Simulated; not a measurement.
# Dielectric response of CaF2 (111) films, part 2 of 4

Wanted: ε of fluorite CaF2 (111) by finite fields on slabs, and the band edges against the vacuum where run.

Plane-wave DFT, PBEsol, built-in PAW.

So far, gap on the k-mesh (eV): step 2 (relaxation, 6 atoms, units 2) 6.66; step 3 (applied field, field 0.05 V/Å) 6.63.

**4. Atoms held, 6 atoms, units 2, field -0.05 V/Å**

Input file input.yaml:

```yaml
crystal:
  lattice:
    - [3.8608030283, -2.9e-09, 0.0]
    - [-1.9304015116, 3.3435535029, 0.0]
    - [0.0, 0.0, 22.7284987047]
  atoms:
    - { symbol: F, position: [0.6666666667, 0.3333333333, 0.3979167276] }
    - { symbol: Ca, position: [0.3333333333, 0.6666666667, 0.4322845471] }
    - { symbol: F, position: [0.0, 0.0, 0.4666459191] }
    - { symbol: F, position: [0.3333333333, 0.6666666667, 0.5333540731] }
    - { symbol: Ca, position: [0.0, 0.0, 0.5677154581] }
    - { symbol: F, position: [0.6666666667, 0.3333333333, 0.602083275] }
kpoints:
  mp_grid: { grid: [12, 12, 1] }
hamiltonian:
  xc: pbesol
scf:
  occupations: { method: fixed }
  convergence: { dr2_threshold: 1.0e-10 }
efield:
  axis: 3
  dipole_correction: true
  ramp_position: 0.97
  ramp_width: 0.06
  amplitude: -0.05
output:
  write_potential: true
  write_density: true
  volumetric_format: npy
```

Command:

```bash
> dft run input.yaml --threads 4 --pin off --max-ram 8192MiB --backend cpu --events-out ev --progress --plain --runs-dir out
```

Numbers of over 12 decimals in the logs are rounded to 6 here.

Output:

```text
[...]
Crystal: 6 atoms, lattice volume = 293.398 Å³
Basis set: ecut = 420 eV, 5787 PW (Γ)
Bands: 30, of which v1, the nominal top of the filled ones, is band 24 counted from 1 (23 counted from 0)
Symmetry: 6 space group operations
k-points: 19 of 144 (time reversal used)
[...]
k-point 0: bands = [... 20 lower, -5.2530, -5.1795, -5.0483, -5.0483, 1.7799, 2.2289, 3.0441, 3.7752, ... 2 higher]
  k-point 1: bands = [... 20 lower, -5.2573, -5.1454, -5.0529, -5.0528, 1.8987, 2.3198, 3.1411, 3.8206, ... 2 higher]
  k-point 2: bands = [... 20 lower, -5.2218, -5.1022, -5.0720, -5.0236, 2.2231, 2.5829, 3.4275, 3.7832, ... 2 higher]
  k-point 18: bands = [... 20 lower, -5.1406, -5.0969, -5.0798, -4.8749, 3.5469, 3.8735, 3.9401, 4.2841, ... 2 higher]
[key lines of the parts left out:]
SCF converged after 12 iterations
Free energy (F): -6801.067804 eV
Fermi energy:    -4.849622 eV
Dipole field:    D = -0.008166 V/Å  (p = -0.013240 e·Å, saw-weighted, corrected)
```

The job ended after 6.3 s (4 threads of Arm Neoverse V1, shared host; peak memory 0.57 GiB; 24 s of CPU time).

The dipole is -0.0132 e·Å, and the gap on the mesh 6.630 eV.

**5. Response with the atoms held, 6 atoms, units 2**

This step: plane-wave DFT, PBEsol, built-in PAW; response to a field along the normal, atoms held.

The two fields give this film's response with the atoms held: the electronic part.

This step gave:

| Item | Value |
| --- | --- |
| equivalent conductor thickness p/(ε₀AE) | 3.712 Å |
| distance between the outer atoms | 4.640 Å |
| thickness | 6.305 Å |

Local field over the applied field, running mean. From the potentials at -0.05 and 0.05 V/Å; running mean over 3.152 Å, taken twice. Table of local field over applied field by z:

| z (Å) | local field over applied field |
| --- | --- |
| 4.5 | 0.998 |
| 5.0 | 0.995 |
| 5.5 | 0.986 |
| 6.0 | 0.966 |
| 6.5 | 0.932 |
| 7.0 | 0.881 |
| 7.5 | 0.815 |
| 8.0 | 0.739 |
| 8.5 | 0.659 |
| 9.0 | 0.584 |
| 9.5 | 0.521 |
| 10.0 | 0.474 |
| 10.5 | 0.443 |
| 11.0 | 0.427 |
| 11.5 | 0.424 |
| 12.0 | 0.434 |
| 12.5 | 0.458 |
| 13.0 | 0.497 |
| 13.5 | 0.553 |
| 14.0 | 0.624 |
| 14.5 | 0.703 |
| 15.0 | 0.782 |
| 15.5 | 0.853 |
| 16.0 | 0.910 |
| 16.5 | 0.952 |
| 17.0 | 0.978 |
| 17.5 | 0.992 |
| 18.0 | 0.997 |
| 18.5 | 0.999 |

The induced electron density oscillates, so the rows of the table below give means over windows of 0.5 Å about each position, cut where the curve ends. Its maxima inside the range that stand out by 2 % of the span (Å: e/Å³ per V/Å): 8.38: 0.00252, 9.23: 0.00213, 10.94: 2.7e-4, 11.51: 1.4e-4, 12.36: 0.00183, 13.92: -0.00105. Its minima: 8.81: 0.00105, 10.37: -0.00183, 11.22: -1.4e-4, 11.79: -2.7e-4, 13.49: -0.00213, 14.35: -0.00252.

Electrons, planar mean, per unit field. Table of induced electron density by z; means over each step:

z (Å), induced electron density (e/Å³ per V/Å) and a bar from the least value:
```
      4.5    0.00000 ###############
      5.0    0.00000 ###############
      5.5    0.00001 ###############
      6.0    0.00002 ###############
      6.5    0.00008 ################
      7.0    0.00026 #################
      7.5    0.00078 #####################
      8.0    0.00179 ############################
      8.5    0.00214 ##############################
      9.0    0.00160 ##########################
      9.5    0.00075 ####################
     10.0   -0.00036 #############
     10.5   -0.00125 #######
     11.0    0.00005 ################
     11.5    0.00001 ###############
     12.0    0.00044 ##################
     12.5    0.00110 #######################
     13.0   -0.00012 ##############
     13.5   -0.00163 ####
     14.0   -0.00161 ####
     14.5   -0.00223 
     15.0   -0.00118 #######
     15.5   -0.00044 ############
     16.0   -0.00014 ##############
     16.5   -0.00004 ###############
     17.0   -0.00001 ###############
     17.5    0.00000 ###############
     18.0    0.00000 ###############
     18.5    0.00000 ###############
```

By hand: between -0.05 and 0.05 V/Å the dipole changes by 0.02648 e·Å, a slope of 0.2648 e·Å²/V. A perfect conductor of thickness t has p = ε₀AEt, so t = 180.95 × 0.2648 / 12.909 = 3.71 Å (e/ε₀ = 180.95 V·Å, A in Å²).

The induced dipole is that of a conductor 3.71 Å thick.

**6. Field on, atoms free, 6 atoms, field 0.05 V/Å**

This step: plane-wave DFT, PBEsol, built-in PAW.

Now the atoms may follow the field. A weak field makes forces of meV/Å to tens of meV/Å, so the force tolerance is set well below the usual one.

input.yaml: that of step 4 with these lines changed.

```diff
@@ -24,3 +24,6 @@
   ramp_width: 0.06
-  amplitude: -0.05
+  amplitude: 0.05
+relax:
+  f_tol: 0.0006
+  max_steps: 70
 output:
```

Output:

```text
[...]
Crystal: 6 atoms, lattice volume = 293.398 Å³
Basis set: ecut = 420 eV, 5787 PW (Γ), exchange–correlation on 54×54×320 points (8 copies of the dense FFT grid, shifted against one another)
Bands: 30, of which v1, the nominal top of the filled ones, is band 24 counted from 1 (23 counted from 0)
Symmetry: 6 space group operations
k-points: 19 of 144 (time reversal used)
[...]
SCF iter   1: F=—  HF=-6803.908509 eV  |F-HF|=—  |Δ(HF+E_count)|=         —  Δρ=5.45e-2  dr2=9.44e0  ethr=3.10e-3  p=0.024 e·Å  D=1.48e-2 V/Å  ΔV_dip=-0.34 eV  dr2_dipole=1.54e-4  V_vac-E_F(+/−)=13.93/13.23 eV  ⟨swp⟩=6.8  Hψ=2460  notcnv=0  defer=68
[...]
SCF iter  12: F=-6801.067504 eV  HF=-6801.067504 eV  |F-HF|=7.37e-11  |Δ(HF+E_count)|=  3.03e-10  Δρ=1.33e-7  dr2=1.94e-11  ethr=1.00e-12  p=0.013 e·Å  D=8.17e-3 V/Å  ΔV_dip=-0.19 eV  dr2_dipole=1.58e-15  V_vac-E_F(+/−)=8.39/7.54 eV  ⟨swp⟩=7.0  Hψ=3047  notcnv=0
SCF 1 converged in 12 iterations: F = -6801.067504 eV  dr2 = 1.94e-11
[...]
relax step   1: F+E_penalty+E_count = -6801.06750405 eV  Δ(F+E_penalty+E_count) = +0.000e0 eV  max|allowed force component| = 4.922e-2 eV/Å  Δτ_max = 0.0000 Å  (12 SCF iters, accepted)
[...]
SCF iter   8: F=-6801.067678 eV  HF=-6801.067678 eV  |F-HF|=3.09e-11  |Δ(HF+E_count)|=  3.60e-10  Δρ=1.34e-7  dr2=2.28e-11  ethr=1.00e-12  p=0.025 e·Å  D=1.52e-2 V/Å  ΔV_dip=-0.35 eV  dr2_dipole=2.29e-13  V_vac-E_F(+/−)=8.32/7.63 eV  ⟨swp⟩=7.0  Hψ=3025  notcnv=0
SCF 2 converged in 8 iterations: F = -6801.067678 eV  dr2 = 2.28e-11
relax step   2: F+E_penalty+E_count = -6801.06767847 eV  Δ(F+E_penalty+E_count) = -1.744e-4 eV  max|allowed force component| = 1.480e-2 eV/Å  Δτ_max = 0.0046 Å  (8 SCF iters, accepted)
SCF iter   1: F=—  HF=-6801.067669 eV  |F-HF|=—  |Δ(HF+E_count)|=         —  Δρ=5.98e-5  dr2=3.30e-5  ethr=9.56e-7  p=0.025 e·Å  D=1.52e-2 V/Å  ΔV_dip=-0.35 eV  dr2_dipole=1.04e-5  V_vac-E_F(+/−)=8.32/7.63 eV  ⟨swp⟩=3.9  Hψ=1251  notcnv=0  defer=76
[...]
SCF iter   7: F=-6801.067714 eV  HF=-6801.067714 eV  |F-HF|=4.91e-11  |Δ(HF+E_count)|=  2.94e-10  Δρ=1.63e-7  dr2=3.26e-11  ethr=1.00e-12  p=0.022 e·Å  D=1.33e-2 V/Å  ΔV_dip=-0.30 eV  dr2_dipole=1.48e-14  V_vac-E_F(+/−)=8.34/7.61 eV  ⟨swp⟩=7.0  Hψ=3062  notcnv=0
SCF 3 converged in 7 iterations: F = -6801.067714 eV  dr2 = 3.26e-11
relax step   3: F+E_penalty+E_count = -6801.06771420 eV  Δ(F+E_penalty+E_count) = -3.573e-5 eV  max|allowed force component| = 1.359e-3 eV/Å  Δτ_max = 0.0017 Å  (7 SCF iters, accepted)
SCF iter   1: F=—  HF=-6801.067715 eV  |F-HF|=—  |Δ(HF+E_count)|=         —  Δρ=5.96e-6  dr2=2.64e-7  ethr=4.37e-9  p=0.022 e·Å  D=1.33e-2 V/Å  ΔV_dip=-0.30 eV  dr2_dipole=2.74e-9  V_vac-E_F(+/−)=8.34/7.61 eV  ⟨swp⟩=2.4  Hψ=1154  notcnv=0  defer=45
[...]
SCF iter   5: F=-6801.067714 eV  HF=-6801.067714 eV  |F-HF|=4.82e-11  |Δ(HF+E_count)|=  4.82e-11  Δρ=8.77e-8  dr2=9.35e-12  ethr=1.00e-12  p=0.022 e·Å  D=1.33e-2 V/Å  ΔV_dip=-0.30 eV  dr2_dipole=4.53e-14  V_vac-E_F(+/−)=8.34/7.61 eV  ⟨swp⟩=6.7  Hψ=2999  notcnv=0
SCF 4 converged in 5 iterations: F = -6801.067714 eV  dr2 = 9.35e-12
relax step   4: F+E_penalty+E_count = -6801.06771448 eV  Δ(F+E_penalty+E_count) = -2.775e-7 eV  max|allowed force component| = 3.554e-4 eV/Å  Δτ_max = 0.0001 Å  (5 SCF iters, accepted)
NSCF: frozen V_eff on 19 k-points
the band table was solved once a step of the walk had ended and its energy, with any forces and stress, was formed, with the checks that follow a solve (3984 applications of the Hamiltonian). They found nothing against the state; the energy, forces and stress were not computed again (output.eigenvalues in the input reference)
[...]
SCF converged after 5 iterations
[...]
Free energy (F): -6801.067714 eV
[...]
Internal energy: -6801.067714 eV  (E = F + TS)
E sigma→0 (E₀):  -6801.067714 eV
Fermi energy:    -4.858286 eV
Dipole field:    D = 0.013339 V/Å  (p = 0.021629 e·Å, saw-weighted, corrected)
Work function:   not extracted (applied field tilts the vacuum); planar V_es + V_field profile in the machine report
[...]
--- Forces (eV/Å), atoms counted from 1 ---
  atom   1  F      0.00000000     0.00000000     0.00005479
  atom   2  Ca    -0.00000000     0.00000000     0.00028122
  atom   3  F     -0.00000000     0.00000000    -0.00035458
  atom   4  F      0.00000000     0.00000000    -0.00034107
  atom   5  Ca     0.00000000     0.00000000     0.00030428
  atom   6  F     -0.00000000     0.00000000     0.00006050
  max |Σ_I F_I| component: 5.13e-6 eV/Å
--- Band table (eV; the first three rows and the last of 19) ---
  k-point 0: bands = [... 20 lower, -5.2463, -5.1942, -5.0555, -5.0555, 1.7970, 2.2162, 3.1064, 3.7834, ... 2 higher]
  k-point 1: bands = [... 20 lower, -5.2505, -5.1547, -5.0606, -5.0593, 1.9175, 2.3052, 3.2040, 3.8289, ... 2 higher]
  k-point 2: bands = [... 20 lower, -5.2120, -5.1074, -5.0777, -5.0328, 2.2468, 2.5628, 3.4910, 3.7893, ... 2 higher]
  k-point 18: bands = [... 20 lower, -5.1297, -5.1159, -5.0722, -4.8833, 3.5470, 3.9061, 3.9110, 4.3088, ... 2 higher]
--- Relaxed structure (4 steps of the walk, 4 accepted, 0 SCFs on fresh bases) ---
  F+E_penalty+E_count = -6801.06771448 eV   max|allowed force component| = 3.554e-4 eV/Å
  atoms:
    - { symbol: F, position: [0.666667, 0.333333, 0.397794] }
    - { symbol: Ca, position: [0.333333, 0.666667, 0.432412] }
    - { symbol: F, position: [0, 0, 0.466641] }
    - { symbol: F, position: [0.333333, 0.666667, 0.533350] }
    - { symbol: Ca, position: [0, 0, 0.567842] }
    - { symbol: F, position: [0.666667, 0.333333, 0.601960] }
```

Run time: 13 s. Hardware: 4 threads; peak memory 0.56 GiB; 52 s of CPU time.

Hardly anything moved in the relaxation; the energy changed by under 0.2 meV an atom.

This step gave:

* gap on the k-mesh: 6.655 eV
* dipole along the normal: 0.02163 e·Å

The relaxation took 4 steps and lowered the energy by 2.1e-4 eV; the largest force on the free atoms ends at 3.6e-4 eV/Å.

The dipole is 0.0216 e·Å, and the gap on the mesh 6.655 eV.

**7. Relaxing in the field, 6 atoms, field -0.05 V/Å**

The opposite sign, again from the field-free geometry; the difference of the two cancels what relaxes without a field.

input.yaml: that of step 6 with these lines changed.

```diff
@@ -24,3 +24,3 @@
   ramp_width: 0.06
-  amplitude: 0.05
+  amplitude: -0.05
 relax:
```

Output:

```text
[...]
Crystal: 6 atoms, lattice volume = 293.398 Å³
Basis set: ecut = 420 eV, 5787 PW (Γ), exchange–correlation on 54×54×320 points (8 copies of the dense FFT grid, shifted against one another)
Bands: 30, of which v1, the nominal top of the filled ones, is band 24 counted from 1 (23 counted from 0)
Symmetry: 6 space group operations
k-points: 19 of 144 (time reversal used)
[...]
F+E_penalty+E_count = -6801.06771448 eV   max|allowed force component| = 3.552e-4 eV/Å
  atoms:
    - { symbol: F, position: [0.666667, 0.333333, 0.398040] }
    - { symbol: Ca, position: [0.333333, 0.666667, 0.432158] }
    - { symbol: F, position: [0, 0, 0.466650] }
    - { symbol: F, position: [0.333333, 0.666667, 0.533359] }
    - { symbol: Ca, position: [0, 0, 0.567588] }
    - { symbol: F, position: [0.666667, 0.333333, 0.602206] }
[key lines of the parts left out:]
SCF converged after 5 iterations
Free energy (F): -6801.067714 eV
Fermi energy:    -4.858286 eV
Dipole field:    D = -0.013339 V/Å  (p = -0.021629 e·Å, saw-weighted, corrected)
```

It took 13 s on 4 threads; peak memory 0.56 GiB; 51 s of CPU time.

No atom moved by 0.005 Å in the relaxation.

The relaxation took 4 steps and lowered the energy by 2.1e-4 eV; the largest force on the free atoms ends at 3.6e-4 eV/Å.

The dipole is -0.0216 e·Å, and the gap on the mesh 6.655 eV.

**8. Response with the atoms relaxed, 6 atoms, units 2**

This step: plane-wave DFT, PBEsol, built-in PAW; response to a field along the normal, atoms relaxed.

The two relaxed runs give the static response.

This step gave:

```yaml
equivalent_conductor_thickness_p_eps_0ae: 6.064 Å
```

Local field over the applied field, running mean. From the potentials at -0.05 and 0.05 V/Å; running mean over 3.152 Å, taken twice. Local field over applied field against z:

| z (Å) | local field over applied field |
| --- | --- |
| 4.5 | 0.998 |
| 5.0 | 0.993 |
| 5.5 | 0.967 |
| 6.0 | 0.941 |
| 6.5 | 0.929 |
| 7.0 | 0.838 |
| 7.5 | 0.694 |
| 8.0 | 0.553 |
| 8.5 | 0.434 |
| 9.0 | 0.343 |
| 9.5 | 0.199 |
| 10.0 | 0.0924 |
| 10.5 | 0.0706 |
| 11.0 | 0.0904 |
| 11.5 | 0.0990 |
| 12.0 | 0.0779 |
| 12.5 | 0.0729 |
| 13.0 | 0.137 |
| 13.5 | 0.283 |
| 14.0 | 0.396 |
| 14.5 | 0.492 |
| 15.0 | 0.628 |
| 15.5 | 0.774 |
| 16.0 | 0.899 |
| 16.5 | 0.938 |
| 17.0 | 0.951 |
| 17.5 | 0.986 |
| 18.0 | 0.997 |
| 18.5 | 0.999 |

The induced dipole is that of a conductor 6.06 Å thick.

**9. Relaxing the slab, 9 atoms, units 3**

This step: plane-wave DFT, PBEsol, built-in PAW.

System of this step: CaF2 (111), 3 units. The cell holds 9 atoms: 6 F and 3 Ca. Its edges and angles: a = 3.861 Å, b = 3.861 Å, c = 25.881 Å, α = 90.0°, β = 90.0°, γ = 120.0°. It derives from CaF2 (fluorite CaF2). Vacuum lies along c.

The next thickness, treated alike, so that differences show the interior and the faces cancel.

Input file input.yaml:

```yaml
crystal:
  lattice:
    - [3.86080303, 0.0, 0.0]
    - [-1.93040151, 3.3435535, 0.0]
    - [0.0, 0.0, 25.8808311744]
  atoms:
    - { symbol: F, position: [0.66666667, 0.33333333, 0.3477477187] }
    - { symbol: Ca, position: [0.33333333, 0.66666667, 0.378198175] }
    - { symbol: F, position: [0.0, 0.0, 0.4086486312] }
    - { symbol: F, position: [0.33333333, 0.66666667, 0.4695495437] }
    - { symbol: Ca, position: [0.0, 0.0, 0.5] }
    - { symbol: F, position: [0.66666667, 0.33333333, 0.5304504563] }
    - { symbol: F, position: [0.0, 0.0, 0.5913513688] }
    - { symbol: Ca, position: [0.66666667, 0.33333333, 0.621801825] }
    - { symbol: F, position: [0.33333333, 0.66666667, 0.6522522813] }
kpoints:
  mp_grid: { grid: [12, 12, 1] }
hamiltonian:
  xc: pbesol
scf:
  occupations: { method: fixed }
  convergence: { dr2_threshold: 1.0e-09 }
efield:
  axis: 3
  dipole_correction: true
  ramp_position: 0.97
  ramp_width: 0.06
relax:
  f_tol: 0.003
  max_steps: 100
output:
  eigenvalues: true
  write_potential: true
  write_density: true
  volumetric_format: npy
  elf: true
```

Output:

```text
[...]
Crystal: 9 atoms, lattice volume = 334.091 Å³
Basis set: ecut = 420 eV, 6591 PW (Γ), exchange–correlation on 54×54×360 points (8 copies of the dense FFT grid, shifted against one another)
Bands: 45, of which v1, the nominal top of the filled ones, is band 36 counted from 1 (35 counted from 0)
Symmetry: 6 space group operations
[...]
- { symbol: F, position: [0.333333, 0.666667, 0.469960] }
    - { symbol: Ca, position: [0, 0, 0.500000] }
    - { symbol: F, position: [0.666667, 0.333333, 0.530040] }
    - { symbol: F, position: [-4.2592926108150426e-19, -4.2592926108153614e-19, 0.589634] }
    - { symbol: Ca, position: [0.666667, 0.333333, 0.619542] }
    - { symbol: F, position: [0.333333, 0.666667, 0.649743] }
[key lines of the parts left out:]
SCF converged after 7 iterations
Free energy (F): -10201.949897 eV
Fermi energy:    -3.882270 eV
Dipole field:    D = -0.000000 V/Å  (p = -0.000000 e·Å, saw-weighted, corrected)
Work function:   Φ+ = 8.0153 eV   Φ− = 8.0153 eV
```

The job ended after 44 s (4 threads; peak memory 0.77 GiB).

Step by step:

| step | energy less that of the first step (eV) | largest force component (eV/Å) |
| --- | --- | --- |
| 1 | 0.0000 | 0.1613 |
| 2 | -0.0104 | 0.0754 |
| 3 | -0.0127 | 0.0104 |
| 4 | -0.0128 | 0.0063 |
| 5 | -0.0128 | 0.0003 |

Forces are held to the 6 operations that the run works with; a distortion that breaks them can't arise in this run.

The atoms that moved most (Å):

| atom | dx | dy | dz | length |
| --- | --- | --- | --- | --- |
| F1 | 0.000 | 0.000 | 0.065 | 0.065 |
| F9 | 0.000 | 0.000 | -0.065 | 0.065 |
| Ca2 | 0.000 | 0.000 | 0.058 | 0.058 |
| Ca8 | 0.000 | 0.000 | -0.058 | 0.058 |
| F3 | 0.000 | 0.000 | 0.044 | 0.044 |
| F7 | 0.000 | 0.000 | -0.044 | 0.044 |
| F6 | 0.000 | 0.000 | -0.011 | 0.011 |
| F4 | 0.000 | 0.000 | 0.011 | 0.011 |

The relaxation took 5 steps and lowered the energy by 0.013 eV; the largest force on the free atoms ends at 2.9e-4 eV/Å.

The gap is 6.74 eV, with the valence edge 8.02 eV and the conduction edge 1.28 eV under the upper vacuum level.

**10. Single point, 9 atoms, units 3, field 0.05 V/Å**

Input file input.yaml:

```yaml
crystal:
  lattice:
    - [3.8608030283, -2.9e-09, 0.0]
    - [-1.9304015116, 3.3435535029, 0.0]
    - [0.0, 0.0, 25.8808311744]
  atoms:
    - { symbol: F, position: [0.6666666667, 0.3333333333, 0.3502572722] }
    - { symbol: Ca, position: [0.3333333333, 0.6666666667, 0.3804577451] }
    - { symbol: F, position: [0.0, 0.0, 0.4103655428] }
    - { symbol: F, position: [0.3333333333, 0.6666666667, 0.4699604584] }
    - { symbol: Ca, position: [0.0, 0.0, 0.4999999999] }
    - { symbol: F, position: [0.6666666667, 0.3333333333, 0.5300395413] }
    - { symbol: F, position: [0.0, 0.0, 0.5896344572] }
    - { symbol: Ca, position: [0.6666666667, 0.3333333333, 0.6195422549] }
    - { symbol: F, position: [0.3333333333, 0.6666666667, 0.6497427281] }
kpoints:
  mp_grid: { grid: [12, 12, 1] }
hamiltonian:
  xc: pbesol
scf:
  occupations: { method: fixed }
  convergence: { dr2_threshold: 1.0e-10 }
efield:
  axis: 3
  dipole_correction: true
  ramp_position: 0.97
  ramp_width: 0.06
  amplitude: 0.05
output:
  write_potential: true
  write_density: true
  volumetric_format: npy
```

Output:

```text
[...]
Crystal: 9 atoms, lattice volume = 334.091 Å³
Basis set: ecut = 420 eV, 6591 PW (Γ)
Bands: 45, of which v1, the nominal top of the filled ones, is band 36 counted from 1 (35 counted from 0)
Symmetry: 6 space group operations
k-points: 19 of 144 (time reversal used)
[...]
k-point 0: bands = [... 32 lower, -4.1897, -4.1453, -4.0442, -4.0442, 2.7920, 3.1056, 3.9397, 4.3079, ... 5 higher]
  k-point 1: bands = [... 32 lower, -4.1988, -4.1178, -4.0530, -4.0521, 2.9088, 3.2126, 4.0435, 4.3922, ... 5 higher]
  k-point 2: bands = [... 32 lower, -4.1879, -4.0948, -4.0793, -4.0269, 3.2252, 3.5130, 4.3396, 4.5908, ... 5 higher]
  k-point 18: bands = [... 32 lower, -4.1144, -4.0759, -4.0178, -3.8818, 4.4585, 4.5190, 4.8595, 5.0119, ... 5 higher]
[key lines of the parts left out:]
SCF converged after 13 iterations
Free energy (F): -10201.950700 eV
Fermi energy:    -3.836481 eV
Dipole field:    D = 0.010587 V/Å  (p = 0.019547 e·Å, saw-weighted, corrected)
```

The job ended after 12 s (4 threads; peak memory 0.78 GiB).

The dipole is 0.0195 e·Å, and the gap on the mesh 6.628 eV.

(Continued in part 3 of 4.)

[Logs are printed without paths, hosts, clocks, repeated set-up lines and the standing remarks that a program may print on its own settings, such as how far it seeks lower states.]

[Hosts, paths, dates, database ids (printed as entryN), source tags and the programs' standing remarks are cut or masked in the printed files.]

[Maps of the electrostatic potential energy from the program leave out the sawtooth potential of an applied field or a dipole correction, so their vacuum need not be flat; planar profiles and work functions include it.]
